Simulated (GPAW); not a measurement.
# Calculated records

```
! title: Core-hole calculation of the Ga K edge in zinc-blende (GaAs)₁₋ₓ(GaP)ₓ at x = 0
! method: X-ray absorption from dipole matrix elements to empty bands, plane-wave PAW LDA (and 1 further level or step)
! program: GPAW 26.7.0
! settings of one run: absorber element Ga, edge K, core hole XCH, cutoff 400 eV, 3×3×3 k-mesh, smearing width 0.04 eV, charge keyword -1 e, hole distance 7.995 Å, k mesh spectrum 4×4×4, empty bands 185, core width tabulated 1.82 eV
! cost: 3 runs, 94 s in all on 4 MPI ranks of Intel Xeon Platinum 8488C (Sapphire Rapids), shared host (the runs of this entry)
! absorber and edge: Ga K, atom 1 of the ground-state input (counted from 1)
! surroundings: 4 As at 2.45 Å (tetrahedral)
! highest intensity below 24 eV: 4.2 eV above the zero, height 1.86
CELL_PARAMETERS angstrom
0.00000 5.65300 5.65300
5.65300 0.00000 5.65300
5.65300 5.65300 0.00000
ATOMIC_POSITIONS crystal
Ga 0.00000 0.00000 0.00000
As 0.12500 0.12500 0.12500
Ga 0.00000 0.00000 0.50000
As 0.12500 0.12500 0.62500
Ga 0.00000 0.50000 0.00000
As 0.12500 0.62500 0.12500
Ga 0.00000 0.50000 0.50000
As 0.12500 0.62500 0.62500
Ga 0.50000 0.00000 0.00000
As 0.62500 0.12500 0.12500
Ga 0.50000 0.00000 0.50000
As 0.62500 0.12500 0.62500
Ga 0.50000 0.50000 0.00000
As 0.62500 0.62500 0.12500
Ga 0.50000 0.50000 0.50000
As 0.62500 0.62500 0.62500
```

[Logs are printed without paths, hosts, clocks, repeated set-up lines and the standing remarks that a program may print on its own settings, such as how far it seeks lower states.]

[Hosts, paths, dates, database ids (printed as entryN), source tags and the programs' standing remarks are cut or masked in the printed files.]

[Lists of maxima count a maximum above −3 eV only where it reaches 4 % of the highest in the window and stands out from its surroundings by 2 % of it (1.5 % where it reaches 55 %); shoulders and weaker maxima are passed over, and of the rest the first, up to two pre-edge ones and the few strongest are named.]
